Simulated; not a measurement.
## The Zr2CO2 MXene monolayer between two gates

Wanted: Fermi level and gate voltage of the Zr2CO2 MXene monolayer as it is charged.

Program: an electronic-structure code. Level of theory: plane-wave DFT, PBE-D3(BJ), built-in PAW. Results are calculated unless marked as measured.

**1. Set-up**

The cell holds 5 atoms: 2 O, 2 Zr and 1 C. Its edges and angles: a = 3.289 Å, b = 3.289 Å, c = 40.953 Å, α = 90.0°, β = 90.0°, γ = 120.0°. Vacuum lies along c.

Structure file:

```cif
data_structure
_symmetry_space_group_name_H-M 'P 1'
_symmetry_Int_Tables_number 1
_cell_length_a 3.2890
_cell_length_b 3.2890
_cell_length_c 40.9529
_cell_angle_alpha 90.000
_cell_angle_beta 90.000
_cell_angle_gamma 120.000
_cell_volume 383.66
loop_
_atom_site_label
_atom_site_type_symbol
_atom_site_fract_x
_atom_site_fract_y
_atom_site_fract_z
_atom_site_occupancy
O1 O 0.33333 0.66667 0.43953 1
Zr2 Zr 0.66667 0.33333 0.46831 1
C3 C 0.00000 0.00000 0.50000 1
Zr4 Zr 0.33333 0.66667 0.53169 1
O5 O 0.66667 0.33333 0.56047 1
```

**2. Relaxation**

The starting cell is a guess, so the in-plane lattice and the atoms are relaxed first, with the slab cut off from its images along the normal.

Input file input.yaml:

```yaml
crystal:
  lattice:
    - [3.289, 0.0, 0.0]
    - [-1.6445, 2.848357553, 0.0]
    - [0.0, 0.0, 40.9529467957]
  atoms:
    - { symbol: O, position: [0.3333333333, 0.6666666667, 0.4395288107] }
    - { symbol: Zr, position: [0.6666666667, 0.3333333333, 0.4683111504] }
    - { symbol: C, position: [0.0, 0.0, 0.5] }
    - { symbol: Zr, position: [0.3333333333, 0.6666666667, 0.5316888496] }
    - { symbol: O, position: [0.6666666667, 0.3333333333, 0.5604711893] }
  periodic: [true, true, false]
kpoints:
  mp_grid: { grid: [12, 12, 1] }
hamiltonian:
  xc: pbe
  dispersion: d3bj
scf:
  occupations: { method: fermi_dirac, width: 0.05 }
  convergence: { dr2_threshold: 1.0e-09 }
relax:
  f_tol: 0.004
  max_steps: 90
  cell: {}
output:
  write_potential: true
  write_density: true
  volumetric_format: npy
```

The run is started by

```
> dft run input.yaml --threads 4 --pin off --max-ram 6144MiB --backend cpu --events-out ev --progress --plain --runs-dir out
```

Numbers of over 12 decimals in the logs are rounded to 6 here.

Output:

```text
Warning: relax.cell: scf.convergence.dr2_threshold = 1e-9 eV is looser than the 2.23622978781e-10 eV advised for a relaxation that steers and ends on the stress (1e-10 eV for each atom of the cell: 5, times the square of relax.cell.stress_2d_tol = 0.05 N/m over 15.0 Å (the atoms' height at the walk's start and 5 Å past either face), 3.344e-2 GPa, over a crystal's default 0.05). What an SCF threshold leaves in a stress goes as its square root, and in the free energy as the threshold itself, and one threshold admits the most on a small cell: [figures from the program's tests cut] Set scf.convergence.dr2_threshold to 2.23622978781e-10 eV or tighter. [rest of the remark cut]
Engine: dft, aarch64-unknown-linux-gnu
Pseudopotentials: kind: paw
Pseudopotential: O, paw, valence charge 6, recommended cutoff 420 eV (normal), O.paw
Pseudopotential: Zr, paw, valence charge 12, recommended cutoff 420 eV (normal), Zr.paw
Pseudopotential: C, paw, valence charge 4, recommended cutoff 420 eV (normal), C.paw
Functional definition: PBE
  parameter kappa = 0.804
  parameter beta = 0.066725
  exchange = pbe_x(kappa = kappa, mu = beta*pi^2/3)
  correlation = pbe_c(beta = beta)
Crystal: 5 atoms, lattice volume = 383.657 Å³
Basis set: ecut = 420 eV, 7625 PW (Γ), exchange–correlation on 48×48×576 points (8 copies of the dense FFT grid, shifted against one another)
Bands: 25, of which v1, the nominal top of the filled ones, is band 20 counted from 1 (19 counted from 0)
Symmetry: 12 space group operations
Space group: P-3m1 (ITA 164), of the structure as read, at distance tolerance 7.3e-5 Å
k-points: 19 of 144
Non-local potential: O, projectors of the file, l = 0: 2, l = 1: 2, l = 2: 1
Non-local potential: Zr, projectors of the file, l = 0: 3, l = 1: 2, l = 2: 2, l = 3: 2
Non-local potential: C, projectors of the file, l = 0: 2, l = 1: 2, l = 2: 1
PAW form: soft (Blöchl's): semilocal exchange-correlation on the pseudo side does not see the compensation charge
PAW one-centre angular grid: O, 110 points (default); XC on 64 Gauss nodes
PAW one-centre angular grid: Zr, 590 points (default); XC on 64 Gauss nodes
PAW one-centre angular grid: C, 110 points (default); XC on 64 Gauss nodes
Initial density: superposition of atomic densities (neutral atoms: chi_scale 0, normalization atom), corrected by the library's trained network
Initial wavefunctions: pseudopotential atomic-orbital guess
Functional: x = pbe(κ = 0.804, μ = 0.219515), c = pbe(β = 0.066725)
SCF iter   1: F=—  HF=-9759.728690 eV  |F-HF|=—  |Δ(HF+E_count)|=         —  Δρ=2.13e-3  dr2=2.29e-2  ethr=1.77e-3  ⟨swp⟩=11.1  Hψ=3379  notcnv=0
preconditioner: auto → Resta (q_TF=auto, 1.872 Å⁻¹)  ε∞=2.1  [insulator: Δε(μ)=0.760 eV  Ē_g=8.987 eV  σ=0.050 eV  W_gap=1.00  n_scr=24 (ndim 8)  ℏωp=9.3 eV  f_vac=0.805  D(μ)=0.00/eV (n_scr^D=0)  ε∞_Penn≈2.1  vacuum switching on, ρ_ref=5.9e-3 e/Å³]
SCF iter   2: F=—  HF=-9759.725423 eV  |F-HF|=—  |Δ(HF+E_count)|=   3.27e-3  Δρ=1.48e-3  dr2=9.15e-3  ethr=5.72e-5  ⟨swp⟩=3.2  Hψ=1238  notcnv=0  defer=10
SCF iter   3: F=—  HF=-9759.724697 eV  |F-HF|=—  |Δ(HF+E_count)|=   7.27e-4  Δρ=7.95e-4  dr2=3.37e-3  ethr=2.29e-5  ⟨swp⟩=2.9  Hψ=849  notcnv=0  defer=10
SCF iter   4: F=—  HF=-9759.724773 eV  |F-HF|=—  |Δ(HF+E_count)|=   7.62e-5  Δρ=3.33e-4  dr2=4.66e-4  ethr=8.42e-6  ⟨swp⟩=2.7  Hψ=740  notcnv=0  defer=10
SCF iter   5: F=—  HF=-9759.725111 eV  |F-HF|=—  |Δ(HF+E_count)|=   3.38e-4  Δρ=1.09e-4  dr2=4.44e-5  ethr=1.17e-6  ⟨swp⟩=2.9  Hψ=916  notcnv=0  defer=10
SCF iter   6: F=—  HF=-9759.725312 eV  |F-HF|=—  |Δ(HF+E_count)|=   2.02e-4  Δρ=3.05e-5  dr2=4.30e-6  ethr=1.11e-7  ⟨swp⟩=3.3  Hψ=969  notcnv=0  defer=10
SCF iter   7: F=—  HF=-9759.725318 eV  |F-HF|=—  |Δ(HF+E_count)|=   6.00e-6  Δρ=5.17e-6  dr2=1.22e-7  ethr=1.07e-8  ⟨swp⟩=3.5  Hψ=960  notcnv=0  defer=10
SCF iter   8: F=—  HF=-9759.725314 eV  |F-HF|=—  |Δ(HF+E_count)|=   4.05e-6  Δρ=1.16e-6  dr2=5.88e-9  ethr=3.04e-10  ⟨swp⟩=3.4  Hψ=1060  notcnv=0  defer=10
SCF iter   9: F=-9759.725314 eV  HF=-9759.725314 eV  |F-HF|=1.27e-10  |Δ(HF+E_count)|=  8.99e-10  Δρ=1.52e-7  dr2=7.03e-11  ethr=2.50e-12  ⟨swp⟩=13.7  Hψ=4369  notcnv=0
SCF 1 converged in 9 iterations: F = -9759.725314 eV  dr2 = 7.03e-11
  greatest PAW one-centre occupation: 0.995 electrons in one spin orbital (limit 2), on the Zr atom at site 3 (counted from 0), in its partial waves of l = 0
relax step   1: F+E_penalty+E_count = -9759.72531409 eV  Δ(F+E_penalty+E_count) = +0.000e0 eV  max|allowed force component| = 4.909e0 eV/Å  Δτ_max = 0.0000 Å  P = -4.155 N/m  Ω = 383.657 Å³  fix = [c, alpha, beta]  reactions: c -0.000 N/m  (9 SCF iters, accepted)
Crystal: 5 atoms, lattice volume = 383.815 Å³
Initial density: handed on by an earlier stage of this run
Initial wavefunctions: those handed on with the density
iter 1 solved again at ethr=1.96e-3 eV; its pass at ethr=3.10e-3 eV (dr2=7.84e-1 eV) is discarded
SCF iter   1: F=—  HF=-9760.748934 eV  |F-HF|=—  |Δ(HF+E_count)|=         —  Δρ=1.31e-2  dr2=7.90e-1  ethr=1.96e-3  ⟨swp⟩=1.2  Hψ=4467  notcnv=0
preconditioner: auto → Resta (q_TF=auto, 1.872 Å⁻¹)  ε∞=1.9  [insulator: Δε(μ)=0.692 eV  Ē_g=9.571 eV  σ=0.050 eV  W_gap=1.00  n_scr=24 (ndim 8)  ℏωp=9.3 eV  f_vac=0.800  D(μ)=0.00/eV (n_scr^D=0)  ε∞_Penn≈1.9  vacuum switching on, ρ_ref=6.6e-3 e/Å³]
SCF iter   2: F=—  HF=-9760.513961 eV  |F-HF|=—  |Δ(HF+E_count)|=   2.35e-1  Δρ=4.98e-3  dr2=1.46e-1  ethr=1.96e-3  ⟨swp⟩=3.2  Hψ=933  notcnv=0
SCF iter   3: F=—  HF=-9760.500997 eV  |F-HF|=—  |Δ(HF+E_count)|=   1.30e-2  Δρ=4.55e-3  dr2=9.05e-2  ethr=3.64e-4  ⟨swp⟩=4.6  Hψ=1163  notcnv=0  defer=1
SCF iter   4: F=—  HF=-9760.485663 eV  |F-HF|=—  |Δ(HF+E_count)|=   1.53e-2  Δρ=1.19e-3  dr2=3.96e-3  ethr=2.26e-4  ⟨swp⟩=2.9  Hψ=941  notcnv=0
SCF iter   5: F=—  HF=-9760.486623 eV  |F-HF|=—  |Δ(HF+E_count)|=   9.60e-4  Δρ=7.25e-4  dr2=2.12e-3  ethr=9.89e-6  ⟨swp⟩=3.4  Hψ=1151  notcnv=0
SCF iter   6: F=—  HF=-9760.486331 eV  |F-HF|=—  |Δ(HF+E_count)|=   2.92e-4  Δρ=2.25e-4  dr2=1.15e-4  ethr=5.30e-6  ⟨swp⟩=2.8  Hψ=765  notcnv=0
SCF iter   7: F=—  HF=-9760.486349 eV  |F-HF|=—  |Δ(HF+E_count)|=   1.84e-5  Δρ=1.15e-4  dr2=4.48e-5  ethr=2.88e-7  ⟨swp⟩=3.2  Hψ=1094  notcnv=0
SCF iter   8: F=—  HF=-9760.486373 eV  |F-HF|=—  |Δ(HF+E_count)|=   2.33e-5  Δρ=3.95e-5  dr2=4.39e-6  ethr=1.12e-7  ⟨swp⟩=3.2  Hψ=905  notcnv=0
SCF iter   9: F=—  HF=-9760.486371 eV  |F-HF|=—  |Δ(HF+E_count)|=   1.20e-6  Δρ=1.16e-5  dr2=4.71e-7  ethr=1.10e-8  ⟨swp⟩=2.5  Hψ=945  notcnv=0
SCF iter  10: F=—  HF=-9760.486368 eV  |F-HF|=—  |Δ(HF+E_count)|=   3.72e-6  Δρ=5.40e-7  dr2=1.37e-9  ethr=1.18e-9  ⟨swp⟩=3.3  Hψ=908  notcnv=0
[...]
SCF iter   3: F=—  HF=-9760.606285 eV  |F-HF|=—  |Δ(HF+E_count)|=   8.79e-3  Δρ=2.92e-3  dr2=3.41e-2  ethr=2.14e-4  ⟨swp⟩=3.0  Hψ=1098  notcnv=0  defer=2
SCF iter   4: F=—  HF=-9760.601996 eV  |F-HF|=—  |Δ(HF+E_count)|=   4.29e-3  Δρ=6.34e-4  dr2=8.76e-4  ethr=8.52e-5  ⟨swp⟩=2.6  Hψ=816  notcnv=0  defer=2
SCF iter   5: F=—  HF=-9760.602260 eV  |F-HF|=—  |Δ(HF+E_count)|=   2.64e-4  Δρ=2.89e-4  dr2=4.08e-4  ethr=2.19e-6  ⟨swp⟩=3.3  Hψ=1062  notcnv=0  defer=2
SCF iter   6: F=—  HF=-9760.602183 eV  |F-HF|=—  |Δ(HF+E_count)|=   7.67e-5  Δρ=9.44e-5  dr2=1.81e-5  ethr=1.02e-6  ⟨swp⟩=2.7  Hψ=791  notcnv=0  defer=2
SCF iter   7: F=—  HF=-9760.602227 eV  |F-HF|=—  |Δ(HF+E_count)|=   4.39e-5  Δρ=2.02e-5  dr2=1.42e-6  ethr=4.53e-8  ⟨swp⟩=3.3  Hψ=1026  notcnv=0  defer=2
SCF iter   8: F=—  HF=-9760.602212 eV  |F-HF|=—  |Δ(HF+E_count)|=   1.58e-5  Δρ=3.47e-6  dr2=3.54e-8  ethr=3.54e-9  ⟨swp⟩=3.5  Hψ=1015  notcnv=0  defer=2
SCF iter   9: F=—  HF=-9760.602212 eV  |F-HF|=—  |Δ(HF+E_count)|=   5.16e-8  Δρ=9.32e-7  dr2=1.61e-9  ethr=8.85e-11  ⟨swp⟩=3.4  Hψ=1041  notcnv=0  defer=2
SCF iter  10: F=-9760.602212 eV  HF=-9760.602212 eV  |F-HF|=4.73e-11  |Δ(HF+E_count)|=   1.57e-9  Δρ=1.77e-7  dr2=1.18e-10  ethr=2.50e-12  ⟨swp⟩=12.2  Hψ=3908  notcnv=0
SCF 3 converged in 10 iterations: F = -9760.602212 eV  dr2 = 1.18e-10
relax step   3: F+E_penalty+E_count = -9760.60221166 eV  Δ(F+E_penalty+E_count) = -1.158e-1 eV  max|allowed force component| = 3.846e-1 eV/Å  Δτ_max = 0.1440 Å  P = -4.353 N/m  Ω = 397.671 Å³  energy of the carried Pulay correction = -6.430e-3 eV  fix = [c, alpha, beta]  reactions: c -0.000 N/m  (10 SCF iters, accepted)
[...]
relax step   4: F+E_penalty+E_count = -9760.69357713 eV  Δ(F+E_penalty+E_count) = -9.137e-2 eV  max|allowed force component| = 1.160e-1 eV/Å  Δτ_max = 0.0965 Å  P = +0.174 N/m  Ω = 383.231 Å³  energy of the carried Pulay correction = +1.991e-4 eV  fix = [c, alpha, beta]  reactions: c +0.000 N/m  (9 SCF iters, accepted)
[...]
relax step   5: F+E_penalty+E_count = -9760.69415701 eV  Δ(F+E_penalty+E_count) = -5.799e-4 eV  max|allowed force component| = 2.838e-3 eV/Å  Δτ_max = 0.0069 Å  P = +0.066 N/m  Ω = 383.953 Å³  energy of the carried Pulay correction = -1.379e-4 eV  fix = [c, alpha, beta]  reactions: c +0.000 N/m  (8 SCF iters, accepted)
[...]
relax step   6: F+E_penalty+E_count = -9760.69409082 eV  Δ(F+E_penalty+E_count) = +6.619e-5 eV  max|allowed force component| = 6.663e-4 eV/Å  Δτ_max = 0.0008 Å  P = +0.000 N/m  Ω = 384.116 Å³  energy of the carried Pulay correction = -2.140e-4 eV  fix = [c, alpha, beta]  reactions: c +0.000 N/m  (6 SCF iters, accepted)
Initial wavefunctions: pseudopotential atomic-orbital guess (no wavefunctions were taken with the density)
iter 1 solved again at ethr=3.33e-8 eV; its pass at ethr=3.10e-3 eV (dr2=1.33e-5 eV) is discarded
SCF iter   1: F=—  HF=-9760.694152 eV  |F-HF|=—  |Δ(HF+E_count)|=         —  Δρ=1.02e-5  dr2=1.46e-8  ethr=3.33e-8  ⟨swp⟩=7.7  Hψ=5959  notcnv=0
preconditioner: auto → Resta (q_TF=auto, 1.871 Å⁻¹)  ε∞=1.9  [insulator: Δε(μ)=0.950 eV  Ē_g=9.550 eV  σ=0.050 eV  W_gap=1.00  n_scr=24 (ndim 8)  ℏωp=9.3 eV  f_vac=0.810  D(μ)=0.00/eV (n_scr^D=0)  ε∞_Penn≈1.9  vacuum switching on, ρ_ref=6.6e-3 e/Å³]
SCF iter   2: F=—  HF=-9760.694260 eV  |F-HF|=—  |Δ(HF+E_count)|=   1.08e-4  Δρ=5.06e-6  dr2=4.02e-9  ethr=3.65e-11  ⟨swp⟩=4.7  Hψ=1483  notcnv=0
SCF iter   3: F=—  HF=-9760.694317 eV  |F-HF|=—  |Δ(HF+E_count)|=   5.70e-5  Δρ=1.25e-6  dr2=3.20e-9  ethr=1.00e-11  ⟨swp⟩=4.2  Hψ=1037  notcnv=0
SCF iter   4: F=-9760.694323 eV  HF=-9760.694322 eV  |F-HF|=3.08e-7  |Δ(HF+E_count)|=   5.50e-6  Δρ=2.39e-7  dr2=1.69e-10  ethr=2.50e-12  ⟨swp⟩=15.5  Hψ=4602  notcnv=0
SCF 7 converged in 4 iterations: F = -9760.694323 eV  dr2 = 1.69e-10
relax step   7: F+E_penalty+E_count = -9760.69432276 eV  Δ(F+E_penalty+E_count) = -2.319e-4 eV  max|allowed force component| = 7.039e-4 eV/Å  Δτ_max = 0.0000 Å  P = +0.012 N/m  Ω = 384.116 Å³  fix = [c, alpha, beta]  reactions: c +0.000 N/m  stress off target by 1.20e-2 N/m on what of the cell is left free  SCF on the basis re-selected at this cell (its energy is not comparable with the rows above)  (4 SCF iters)
basis re-selected at this cell: Δ(F+E_penalty+E_count) = -2.319e-4 eV, ΔP = +0.012 N/m vs the last step (what re-selecting the basis moved, of the pressure what is left beyond the Pulay correction that the steps carried, after the strain that the cell walked since its last selection, with what the two solves' SCF thresholds leave and, on support functions, any second-order correction that the steps lacked; it is no m [...]
WARN: The output density's exchange-correlation potential varies sharply where the density is thin. Do not read a vacuum level from v_tot or v_xc, or from such a field of the output density. On a cell that repeats whose density bears no net charge and no dipole along the vacuum's axis use v_es (v_loc + v_h of the components); under efield.dipole_correction with no amplitude use v_es + v_field, which holds any externa [...]
SCF converged after 4 iterations
Free energy (F): -9760.694323 eV
Harris-Foulkes:  -9760.694322 eV  (|F-HF|=3.08e-7)
Internal energy: -9760.694319 eV  (E = F + TS)
E sigma→0 (E₀):  -9760.694321 eV
Entropy (-TS):   -0.000004 eV (-0.001 meV/atom)
Fermi energy:    -4.929075 eV
--- Per-component energies (eV) ---
  E_band       = -884.289505
  E_kinetic    = 1108.997877
  E_local      = -129180.285446  (includes V_loc(G=0)·N_el)
  E_nonlocal   = 275.555924
  E_hartree    = 63890.439117
  E_xc         = -522.611369
  E_vxc        = -634.398187  (∫ρ·V_xc dr)
  E_paw        = -6320.558619  (= ΣΔE_a)
  E_vpaw       = -235.043779  (= ΣTr[D̂ρ^β])
  E_aug_tail   = 0.004967  (compensation charges beyond the density's cutoff)
  E_ewald      = 60988.816028
  E_disp       = -1.052798  (pairwise vdW)
  E_smearing   = -0.000004  (= −TS)
  E_closure    = 0.000000  (closes the sum)
  Σ components = -9760.694323   (vs F -9760.694323, Δ=0.00e0)
--- Forces (eV/Å), atoms counted from 1 ---
  atom   1  O     -0.00000000     0.00000000    -0.00007300
  atom   2  Zr    -0.00000000     0.00000000    -0.00070385
  atom   3  C      0.00000000    -0.00000000     0.00000000
  atom   4  Zr    -0.00000000    -0.00000000     0.00070385
  atom   5  O      0.00000000    -0.00000000     0.00007300
  max |Σ_I F_I| component: 3.70e-17 eV/Å
--- 2D stress c σ (N/m, compression-positive) ---
        0.012024      -0.000000      -0.000000
        0.000000       0.012024       0.000000
       -0.000000       0.000000       0.000000
  P = ½ c Tr σ = 0.0120 N/m
--- Band table (eV; the first three rows and the last of 19) ---
  k-point 0: bands = [... 16 lower, -9.5417, -6.5698, -5.3792, -5.3792, -3.5129, -3.5129, -3.0907, -2.0911, ... 1 higher]
  k-point 1: bands = [... 16 lower, -9.4290, -6.4448, -5.9210, -5.6368, -3.5233, -3.1921, -2.9866, -2.0514, ... 1 higher]
  k-point 2: bands = [... 16 lower, -9.1912, -6.9147, -6.2855, -6.0677, -3.8435, -2.6631, -2.5442, -1.7993, ... 1 higher]
  k-point 18: bands = [... 16 lower, -9.0088, -7.6591, -7.6332, -7.6332, -3.2063, -2.2778, -2.2778, -1.4564, ... 1 higher]
  the weakly bound empty levels are not read free of the cell's end (no_gap_told)
--- Relaxed structure (6 steps of the walk, 6 accepted, 1 SCFs on fresh bases) ---
  F+E_penalty+E_count = -9760.69432276 eV   max|allowed force component| = 7.039e-4 eV/Å   (the final SCF, on the basis selected at the relaxed cell)
  cell:  # Å, volume = 384.1156 Å³
    - [3.290963, 0.0, 0]
    - [-1.645482, 2.850058, 0]
    - [0, 0, 40.9529467957]
  atoms:
    - { symbol: O, position: [0.333333, 0.666667, 0.443375] }
    - { symbol: Zr, position: [0.666667, 0.333333, 0.465950] }
    - { symbol: C, position: [0, 0, 0.5] }
    - { symbol: Zr, position: [0.333333, 0.666667, 0.534050] }
    - { symbol: O, position: [0.666667, 0.333333, 0.556625] }
```

Elapsed: 38 s, on 4 threads of Arm Neoverse V1, shared host; peak memory 0.79 GiB; 2.3 min of CPU time.

Step by step:

```csv
step,energy less that of the first step (eV),largest force component (eV/Å),volume (Å³)
1,0.0000,4.9089,383.66
2,-0.7611,2.2770,383.81
3,-0.8769,0.3846,397.67
4,-0.9683,0.1160,383.23
5,-0.9688,0.0028,383.95
6,-0.9688,0.0007,384.12
7*,-0.9690,0.0007,384.12
```

Relaxation steps marked * repeat the geometry before them on a plane-wave basis chosen anew for their cell, so energy and pressure can jump there.

The run keeps the 12 symmetry operations that it works with, so distortions that break them were not tested.

```csv
cell as run,before,after,change
a (Å),3.289,3.291,+0.1 %
b (Å),3.289,3.291,+0.1 %
```

The atoms that moved most (Å, along periodic axes as changes of fractional coordinates times the final cell, across vacuum about the mean position):

```csv
atom,dx,dy,dz,length
O5,0.000,0.000,-0.157,0.157
O1,0.000,0.000,0.157,0.157
Zr4,0.000,0.000,0.097,0.097
Zr2,0.000,0.000,-0.097,0.097
```

Final coordinates:

```xyz
5
Lattice="3.2910 0.0000 0.0000 -1.6455 2.8501 0.0000 0.0000 0.0000 40.9529" Properties=species:S:1:pos:R:3
O     0.0000    1.9000   18.1575
Zr    1.6455    0.9500   19.0820
C     0.0000    0.0000   20.4765
Zr    0.0000    1.9000   21.8709
O     1.6455    0.9500   22.7955
```

The lattice constant a goes from 3.289 to 3.291 Å.

(Continued in part 2 of 3.)

[Logs are printed without paths, hosts, clocks, repeated set-up lines and the standing remarks that a program may print on its own settings, such as how far it seeks lower states.]

[Hosts, paths, dates, database ids (printed as entryN), source tags and the programs' standing remarks are cut or masked in the printed files.]

[Maps of the electrostatic potential energy from the program leave out the sawtooth potential of an applied field or a dipole correction, so their vacuum need not be flat; planar profiles and work functions include it.]
